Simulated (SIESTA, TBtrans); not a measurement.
# 1 layer of Ti in Al(111), on the host's in-plane sites (partly relaxed at zero bias, lead layers held): electron transport, first of a series, part 3 of 4

How does the conductance change along a series of junctions, the first being 1 layer of Ti in Al(111), on the host's in-plane sites (partly relaxed at zero bias, lead layers held)? The current runs along the third cell vector; the first and last atoms are layers of the leads.

SIESTA 5.4.2 and TBtrans 5.4.2; PBE, numerical atomic orbitals (DZP), PseudoDojo norm-conserving files converted to PSML; Green functions with half-infinite leads (the session's first sound run).

So far, conductance (G₀): step 5 (transmission at zero bias, 15 atoms, case layers 1) 0.427. Also open channels of the lead: step 5 1.30.

### 6. The junction at zero bias, case layers 2

This step: PBE, numerical atomic orbitals (DZP), PseudoDojo norm-conserving files converted to PSML; periodic run of the junction (SIESTA 5.4.2).

System of this step: 2 layers of Ti in Al(111), on the host's in-plane sites as built, then relaxed. The cell holds 15 atoms: 13 Al and 2 Ti. Its edges and angles: a = 2.857 Å, b = 2.857 Å, c = 35.234 Å, α = 90.0°, β = 90.0°, γ = 60.0°. Regions: left electrode layer, 3 atoms (3 Al); scattering region, 9 atoms (7 Al and 2 Ti); right electrode layer, 3 atoms (3 Al). The structure's axis is c.

Changed here: layers 2.

The input, DEV.fdf:

```
SystemLabel DEV
NumberOfAtoms 15
NumberOfSpecies 2
%block ChemicalSpeciesLabel
  1 13 Al
  2 22 Ti
%endblock ChemicalSpeciesLabel
LatticeConstant 1.0 Ang
%block LatticeVectors
  2.856711 0.000000 0.000000
  1.428356 2.473985 0.000000
  0.000000 0.000000 35.234139
%endblock LatticeVectors
AtomicCoordinatesFormat Ang
%block AtomicCoordinatesAndAtomicSpecies
  0.000000 0.000000 1.166248 1
  1.428356 0.824662 3.498743 1
  2.856711 1.649323 5.831238 1
  -0.000000 -0.000000 8.199231 1
  1.428355 0.824662 10.563165 1
  2.856716 1.649326 12.925380 1
  -0.000006 -0.000004 15.273167 2
  1.428362 0.824665 17.627878 2
  2.856708 1.649321 19.977359 1
  0.000001 0.000000 22.338668 1
  1.428356 0.824662 24.707860 1
  2.856711 1.649323 27.070670 1
  0.000000 0.000000 29.402901 1
  1.428356 0.824662 31.735397 1
  2.856711 1.649323 34.067892 1
%endblock AtomicCoordinatesAndAtomicSpecies
XC.Functional GGA
XC.Authors PBE
PAO.BasisSize DZP
PAO.EnergyShift 0.01 Ry
PAO.SplitNorm 0.15
Mesh.Cutoff 300 Ry
ElectronicTemperature 300 K
Spin non-polarized
MaxSCFIterations 200
SCF.MustConverge true
SCF.DM.Tolerance 0.0001
SCF.H.Tolerance 0.001 eV
SCF.Mixer.Method Pulay
SCF.Mixer.Weight 0.05
SCF.Mixer.History 10
WriteMullikenPop 1
%block kgrid.MonkhorstPack
  10 0 0 0.0
  0 10 0 0.0
  0 0 2 0.0
%endblock kgrid.MonkhorstPack
%block TS.Elecs
  Left
  Right
%endblock TS.Elecs
%block TS.Elec.Left
  HS ELEC.TSHS
  DM-init bulk
  chemical-potential Left
  semi-inf-direction -A3
  electrode-position 1
  bulk true
  Eta 0.0001 eV
  Out-of-core true
  tbt.Out-of-core false
%endblock TS.Elec.Left
%block TS.Elec.Right
  HS ELEC.TSHS
  DM-init bulk
  chemical-potential Right
  semi-inf-direction +A3
  electrode-position end -1
  bulk true
  Eta 0.0001 eV
  Out-of-core true
  tbt.Out-of-core false
%endblock TS.Elec.Right
%block TS.ChemPots
  Left
  Right
%endblock TS.ChemPots
%block TS.ChemPot.Left
  mu V/2
  contour.eq
    begin
      C-Left
      T-Left
    end
%endblock TS.ChemPot.Left
%block TS.Contour.C-Left
  part circle
  from -80.0 eV + V/2 to -10 kT + V/2
  points 40
  method g-legendre
%endblock TS.Contour.C-Left
%block TS.Contour.T-Left
  part tail
  from prev to inf
  points 10
  method g-fermi
%endblock TS.Contour.T-Left
%block TS.ChemPot.Right
  mu -V/2
  contour.eq
    begin
      C-Right
      T-Right
    end
%endblock TS.ChemPot.Right
%block TS.Contour.C-Right
  part circle
  from -80.0 eV - V/2 to -10 kT - V/2
  points 40
  method g-legendre
%endblock TS.Contour.C-Right
%block TS.Contour.T-Right
  part tail
  from prev to inf
  points 10
  method g-fermi
%endblock TS.Contour.T-Right
TS.Elecs.Neglect.Principal true
TS.Contours.Eq.Pole 2.5 eV
%block TS.Contours.nEq
  neq
%endblock TS.Contours.nEq
%block TS.Contour.nEq.neq
  part line
  from -|V|/2 - 5 kT to |V|/2 + 5 kT
  delta 0.02 eV
  method mid-rule
%endblock TS.Contour.nEq.neq
Diag.ParallelOverK true
SaveElectrostaticPotential true
DM.UseSaveDM true
SolutionMethod diagon
TS.HS.Save true
```

Launch:

```
$ OMP_NUM_THREADS=1 mpirun -n 4 siesta DEV.fdf > s1.scf0.out
```

Output:

```text
[...]
initatomlists: Number of atoms, orbitals, and projectors:     15   207   270
siesta: k-grid: Number of k-points = 116
Attempting to read DM from file... Failed...
InitMesh: MESH = 30 x 30 x 384 = 345600
[...]
iscf     Eharris(eV)        E_KS(eV)     FreeEng(eV)     dDmax    Ef(eV) dHmax(eV)
[...]
scf:   21    -4048.057729    -4048.057714    -4048.076927  0.000337 -4.764489  0.006435
   scf:   22    -4048.057725    -4048.057720    -4048.076932  0.000278 -4.764675  0.003245
   scf:   23    -4048.057722    -4048.057721    -4048.076934  0.000140 -4.764783  0.001278
   scf:   24    -4048.057723    -4048.057722    -4048.076934  0.000040 -4.764817  0.000829
[...]
SCF Convergence by DM+H criterion
max |DM_out - DM_in|         :     0.0000398652
max |H_out - H_in|      (eV) :     0.0008285832
SCF cycle converged after 24 iterations
siesta:         Total =   -4048.057722
siesta:         Fermi =      -4.764817
Job completed
```

Elapsed: 86 s, on 4 MPI ranks of Arm Neoverse V2, shared host; peak memory 1.2 GiB.

Numbers from this step:

- free energy: -4048.0769 eV
- Fermi energy: -4.765 eV
- orbitals: 207
- lead step: 0.003848 eV

Counted from each run's Fermi level, the end layer's on-site energies lie 0.0038 eV from those of the bulk electrode, a small step on average.

### 7. T(E) at 0 V, 15 atoms, case layers 2

This step: PBE, numerical atomic orbitals (DZP), PseudoDojo norm-conserving files converted to PSML; Hamiltonian of the periodic cell between leads' self-energies (TBtrans 5.4.2).

The input, TBT.fdf:

```
TS.Voltage 0 eV
TBT.HS DEV.TSHS
%block TBT.k
  18 0 0 0.0
  0 18 0 0.0
  0 0 1 0.0
%endblock TBT.k
%block TBT.Contour.line
  from -1.02 eV to 1.02 eV
  delta 0.04 eV
  method mid-rule
%endblock TBT.Contour.line
TBT.T.Bulk true
TBT.DOS.Gf true
TBT.T.Eig 0
TBT.Elecs.Eta 0.0001 eV
%include DEV.fdf
```

Launch:

```
$ OMP_NUM_THREADS=1 mpirun -n 4 tbtrans TBT.fdf > s1.tbt0.out
```

Output:

```text
[set-up: chosen lines alone; mixer, timer, moment and ruler lines and repeats of a warning are left out throughout]
                           *  WELCOME TO TBtrans  *
reinit: Reading from file TBT.fdf
reinit: System Label: DEV
tbt: Number of transport k-points = 164
tbt: Electronic temperature (reference)             =  300.0000 K
tbt: No applied bias
tbt:           >> Electrodes <<
tbt: >> Left
tbt:   Chemical shift                               =    0.000000 eV
tbt:   Electronic temperature                       =  300.000000 K
[...]
Overlap          :  S(37,6368)|@R=2 =   0.00
 Right principal cell is extending out with 384 elements:
    Atom 1 connects with atom 3
    Orbital 11 connects with orbital 37
    Hamiltonian value: |H(11,9826)|@R=-2 =  0.108E-06 eV
    Overlap          :  S(11,9826)|@R=-2 =   0.00
Region (9): [A]-device
  [ 4 -- 12 ]
  [ 1 -- 3 ]
  [ 4 -- 6 ]
  [ 13 -- 15 ]
  [ 9 -- 12 ]
Region (4): [TRI] device region
tbt: [memory] sum of electrode and sparse: 10.250 MB
tbt: Estimated file size of DEV.TBT.nc: 6.711 MB
[...]
Currents (ensure entire Fermi function window):
Left -> Right, V [V] / I [A]:  0.00000     V /  0.00000     A
Left -> Right, V [V] / P [W]:  0.00000     V /  0.00000     W
```

Run time: 24 s. Hardware: 4 MPI ranks; peak memory 0.21 GiB.

One spin. Transmission against energy, zero at the Fermi level:

energy (eV), transmission and a bar from the least value:
```
   -1.000      0.590 ##############################
   -0.960      0.591 ##############################
   -0.880      0.584 #############################
   -0.840      0.587 #############################
   -0.800      0.562 ##########################
   -0.720      0.491 ##################
   -0.680      0.451 #############
   -0.640      0.424 ##########
   -0.560      0.404 ########
   -0.520      0.429 ###########
   -0.440      0.357 ##
   -0.400      0.341 
   -0.360      0.340 
   -0.280      0.406 ########
   -0.240      0.391 ######
   -0.200      0.383 #####
   -0.120      0.389 ######
   -0.080      0.419 #########
   -0.040      0.461 ##############
    0.000      0.480 #################
    0.040      0.488 ##################
    0.080      0.464 ###############
    0.120      0.463 ###############
    0.200      0.402 #######
    0.240      0.443 ############
    0.280      0.443 ############
    0.360      0.431 ###########
    0.400      0.448 #############
    0.440      0.505 ###################
    0.520      0.569 ###########################
    0.560      0.594 ##############################
    0.640      0.574 ############################
    0.680      0.557 ##########################
    0.720      0.580 ############################
    0.800      0.467 ###############
    0.840      0.453 #############
    0.880      0.452 #############
    0.960      0.413 #########
    1.000      0.393 ######
```

The conductance is 0.469 G0, 9.9 % over that of the case layers 1. The layers next to the electrodes carry up to 4.1 times the density of states of their neighbours, as a mean over the energy window, which a clean join to the bulk electrodes would not give, so these densities of states aren't the junction's own. In two junctions of this kind that were run again with their own Hamiltonian in the electrode layers, the excess vanished and the conductance moved by 4 and 5 % (one of them with a smaller broadening too); single k-points can move more. Per area that is a resistance of 0.00194 Ω µm², or 1.26 fΩ m² once the contact resistance of the lead's 1.330 channels (thermal mean) is taken off.

### 8. T(E) at 0 V, 15 atoms, case layers 3

System of this step: 3 layers of Ti in Al(111), on the host's in-plane sites as built, then partly relaxed. The cell holds 15 atoms: 12 Al and 3 Ti. Its edges and angles: a = 2.857 Å, b = 2.857 Å, c = 35.357 Å, α = 90.0°, β = 90.0°, γ = 60.0°. Regions: left electrode layer, 3 atoms (3 Al); scattering region, 9 atoms (6 Al and 3 Ti); right electrode layer, 3 atoms (3 Al). The structure's axis is c.

Changed here: layers 3. The self-consistent run for this step, of the same form as before, is left out; it ended after 26 cycles.

TBT.fdf is that of step 7.

Launch:

```
$ OMP_NUM_THREADS=1 mpirun -n 4 tbtrans TBT.fdf > s2.tbt0.out
```

Output:

```text
[set-up: chosen lines alone; mixer, timer, moment and ruler lines and repeats of a warning are left out throughout]
                           *  WELCOME TO TBtrans  *
reinit: Reading from file TBT.fdf
reinit: System Label: DEV
tbt: Number of transport k-points = 164
tbt: Electronic temperature (reference)             =  300.0000 K
tbt: No applied bias
tbt:           >> Electrodes <<
tbt: >> Left
tbt:   Chemical shift                               =    0.000000 eV
tbt:   Electronic temperature                       =  300.000000 K
[...]
Overlap          :  S(37,6368)|@R=2 =   0.00
 Right principal cell is extending out with 384 elements:
    Atom 1 connects with atom 3
    Orbital 11 connects with orbital 37
    Hamiltonian value: |H(11,9826)|@R=-2 =  0.108E-06 eV
    Overlap          :  S(11,9826)|@R=-2 =   0.00
Region (9): [A]-device
  [ 4 -- 12 ]
  [ 1 -- 3 ]
  [ 4 -- 6 ]
  [ 13 -- 15 ]
  [ 10 -- 12 ]
Region (4): [TRI] device region
tbt: [memory] sum of electrode and sparse: 9.892 MB
tbt: Estimated file size of DEV.TBT.nc: 6.902 MB
[...]
Currents (ensure entire Fermi function window):
Left -> Right, V [V] / I [A]:  0.00000     V /  0.00000     A
Left -> Right, V [V] / P [W]:  0.00000     V /  0.00000     W
```

It took 24 s on 4 MPI ranks; peak memory 0.25 GiB.

One spin. Transmission against energy, zero at the Fermi level:

energy (eV), transmission and a bar from the least value:
```
   -1.000      0.371 #
   -0.920      0.408 #######
   -0.880      0.393 #####
   -0.800      0.386 ###
   -0.720      0.407 #######
   -0.640      0.419 #########
   -0.600      0.445 #############
   -0.520      0.475 #################
   -0.480      0.506 ######################
   -0.440      0.497 #####################
   -0.360      0.427 ##########
   -0.320      0.427 ##########
   -0.240      0.417 ########
   -0.160      0.385 ###
   -0.120      0.418 ########
   -0.080      0.491 ####################
   -0.040      0.485 ###################
    0.000      0.471 #################
    0.040      0.480 ##################
    0.120      0.455 ##############
    0.160      0.471 #################
    0.240      0.558 ##############################
    0.320      0.516 ########################
    0.360      0.515 #######################
    0.400      0.548 #############################
    0.440      0.514 #######################
    0.520      0.377 ##
    0.600      0.375 ##
    0.640      0.413 ########
    0.720      0.516 ########################
    0.760      0.520 ########################
    0.800      0.480 ##################
    0.880      0.438 ############
    0.920      0.401 ######
    1.000      0.363
```

The conductance is 0.475 G0, 11 % over that of the case layers 1. Per area that is a resistance of 0.00192 Ω µm², or 1.23 fΩ m² once the contact resistance of the lead's 1.330 channels (thermal mean) is taken off.

### 9. T(E) at 0 V, 18 atoms, case layers 4

System of this step: 4 layers of Ti in Al(111), on the host's in-plane sites as built, then partly relaxed. The cell holds 18 atoms: 14 Al and 4 Ti. Its edges and angles: a = 2.857 Å, b = 2.857 Å, c = 42.478 Å, α = 90.0°, β = 90.0°, γ = 60.0°. Regions: left electrode layer, 3 atoms (3 Al); scattering region, 12 atoms (8 Al and 4 Ti); right electrode layer, 3 atoms (3 Al). The structure's axis is c.

Changed here: layers 4. The self-consistent run for this step, of the same form as before, is left out; it ended after 28 cycles.

TBT.fdf is that of step 8.

Launch:

```
$ OMP_NUM_THREADS=1 mpirun -n 4 tbtrans TBT.fdf > s3.tbt0.out
```

Output:

```text
[set-up: chosen lines alone; mixer, timer, moment and ruler lines and repeats of a warning are left out throughout]
                           *  WELCOME TO TBtrans  *
reinit: Reading from file TBT.fdf
reinit: System Label: DEV
tbt: Number of transport k-points = 164
tbt: Electronic temperature (reference)             =  300.0000 K
tbt: No applied bias
tbt:           >> Electrodes <<
tbt: >> Left
tbt:   Chemical shift                               =    0.000000 eV
tbt:   Electronic temperature                       =  300.000000 K
[...]
Overlap          :  S(37,6368)|@R=2 =   0.00
 Right principal cell is extending out with 384 elements:
    Atom 1 connects with atom 3
    Orbital 11 connects with orbital 37
    Hamiltonian value: |H(11,9826)|@R=-2 =  0.108E-06 eV
    Overlap          :  S(11,9826)|@R=-2 =   0.00
Region (12): [A]-device
  [ 4 -- 15 ]
  [ 1 -- 3 ]
  [ 4 -- 7 ]
  [ 16 -- 18 ]
  [ 12 -- 15 ]
Region (4): [TRI] device region
tbt: [memory] sum of electrode and sparse: 11.448 MB
tbt: Estimated file size of DEV.TBT.nc: 8.338 MB
[...]
Currents (ensure entire Fermi function window):
Left -> Right, V [V] / I [A]:  0.00000     V /  0.00000     A
Left -> Right, V [V] / P [W]:  0.00000     V /  0.00000     W
```

It took 26 s on 4 MPI ranks; peak memory 0.25 GiB.

One spin. The transmission by energy, zero at the Fermi level:

energy (eV), transmission and a bar from the least value:
```
   -1.000      0.386 #######
   -0.920      0.416 ##########
   -0.800      0.518 ###################
   -0.760      0.532 #####################
   -0.720      0.525 ####################
   -0.600      0.423 ##########
   -0.520      0.331 ##
   -0.440      0.368 #####
   -0.320      0.413 #########
   -0.240      0.528 ####################
   -0.160      0.442 ############
   -0.080      0.539 #####################
   -0.040      0.509 ##################
    0.000      0.460 ##############
    0.040      0.480 ################
    0.160      0.500 ##################
    0.240      0.503 ##################
    0.320      0.615 ############################
    0.360      0.632 ##############################
    0.440      0.544 ######################
    0.520      0.474 ###############
    0.600      0.417 ##########
    0.720      0.337 ##
    0.800      0.311 
    0.920      0.321 #
    1.000      0.375 ######
```

The conductance is 0.482 G0, 13 % over that of the case layers 1. The layers next to the electrodes carry up to 22 times the density of states of their neighbours, as a mean over the energy window, which a clean join to the bulk electrodes would not give, so these densities of states aren't the junction's own. In two junctions of this kind that were run again with their own Hamiltonian in the electrode layers, the excess vanished and the conductance moved by 4 and 5 % (one of them with a smaller broadening too); single k-points can move more. Per area that is a resistance of 0.00189 Ω µm², or 1.21 fΩ m² once the contact resistance of the lead's 1.330 channels (thermal mean) is taken off.

### 10. Transmission at zero bias, 18 atoms, case layers 6

System of this step: 6 layers of Ti in Al(111), on the host's in-plane sites as built, then relaxed. The cell holds 18 atoms: 12 Al and 6 Ti. Cell: a = 2.857 Å, b = 2.857 Å, c = 42.725 Å, α = 90.0°, β = 90.0°, γ = 60.0°. Regions: left electrode layer, 3 atoms (3 Al); scattering region, 12 atoms (6 Al and 6 Ti); right electrode layer, 3 atoms (3 Al). The structure's axis is c.

Changed here: layers 6. The self-consistent run for this step, of the same form as before, is left out; it ended after 36 cycles.

TBT.fdf is that of step 9.

Launch:

```
$ OMP_NUM_THREADS=1 mpirun -n 4 tbtrans TBT.fdf > s4.tbt0.out
```

Output:

```text
[set-up: chosen lines alone; mixer, timer, moment and ruler lines and repeats of a warning are left out throughout]
                           *  WELCOME TO TBtrans  *
reinit: Reading from file TBT.fdf
reinit: System Label: DEV
tbt: Number of transport k-points = 164
tbt: Electronic temperature (reference)             =  300.0000 K
tbt: No applied bias
tbt:           >> Electrodes <<
tbt: >> Left
tbt:   Chemical shift                               =    0.000000 eV
tbt:   Electronic temperature                       =  300.000000 K
[...]
Overlap          :  S(37,6368)|@R=2 =   0.00
 Right principal cell is extending out with 384 elements:
    Atom 1 connects with atom 3
    Orbital 11 connects with orbital 37
    Hamiltonian value: |H(11,9826)|@R=-2 =  0.108E-06 eV
    Overlap          :  S(11,9826)|@R=-2 =   0.00
Region (12): [A]-device
  [ 4 -- 15 ]
  [ 1 -- 3 ]
  [ 4 -- 6 ]
  [ 16 -- 18 ]
  [ 13 -- 15 ]
Region (5): [TRI] device region
tbt: [memory] sum of electrode and sparse: 10.790 MB
tbt: Estimated file size of DEV.TBT.nc: 8.721 MB
[...]
Currents (ensure entire Fermi function window):
Left -> Right, V [V] / I [A]:  0.00000     V /  0.00000     A
Left -> Right, V [V] / P [W]:  0.00000     V /  0.00000     W
```

The job ended after 26 s (4 MPI ranks; peak memory 0.25 GiB).

One spin. Table of transmission by energy, zero at the Fermi level:

```
energy (eV)  transmission
     -1.000         0.406
     -0.960         0.406
     -0.880         0.438
     -0.840         0.418
     -0.800         0.497
     -0.720         0.425
     -0.680         0.487
     -0.640         0.462
     -0.560         0.388
     -0.520         0.389
     -0.440         0.406
     -0.400         0.390
     -0.360         0.453
     -0.280         0.444
     -0.240         0.400
     -0.200         0.307
     -0.120         0.353
     -0.080         0.396
     -0.040         0.480
      0.000         0.485
      0.040         0.495
      0.080         0.444
      0.120         0.446
      0.200         0.561
      0.240         0.495
      0.280         0.451
      0.360         0.526
      0.400         0.535
      0.440         0.538
      0.520         0.514
      0.560         0.413
      0.640         0.373
      0.680         0.440
      0.720         0.410
      0.800         0.376
      0.840         0.350
      0.880         0.317
      0.960         0.372
      1.000         0.334
```

The conductance is 0.473 G0, 11 % over that of the case layers 1. The layers next to the electrodes carry up to 249 times the density of states of their neighbours, as a mean over the energy window, which a clean join to the bulk electrodes would not give, so these densities of states aren't the junction's own. In two junctions of this kind that were run again with their own Hamiltonian in the electrode layers, the excess vanished and the conductance moved by 4 and 5 % (one of them with a smaller broadening too); single k-points can move more. Per area that is a resistance of 0.00193 Ω µm², or 1.24 fΩ m² once the contact resistance of the lead's 1.330 channels (thermal mean) is taken off.

(Part 3 of 4 ends here.)

[Logs are printed without paths, hosts, clocks, repeated set-up lines and the standing remarks that a program may print on its own settings, such as how far it seeks lower states.]

[Hosts, paths, dates, database ids (printed as entryN), source tags and the programs' standing remarks are cut or masked in the printed files.]

[The hand estimate by Mott's formula is printed only where it lies within 25 % of the full integral.]
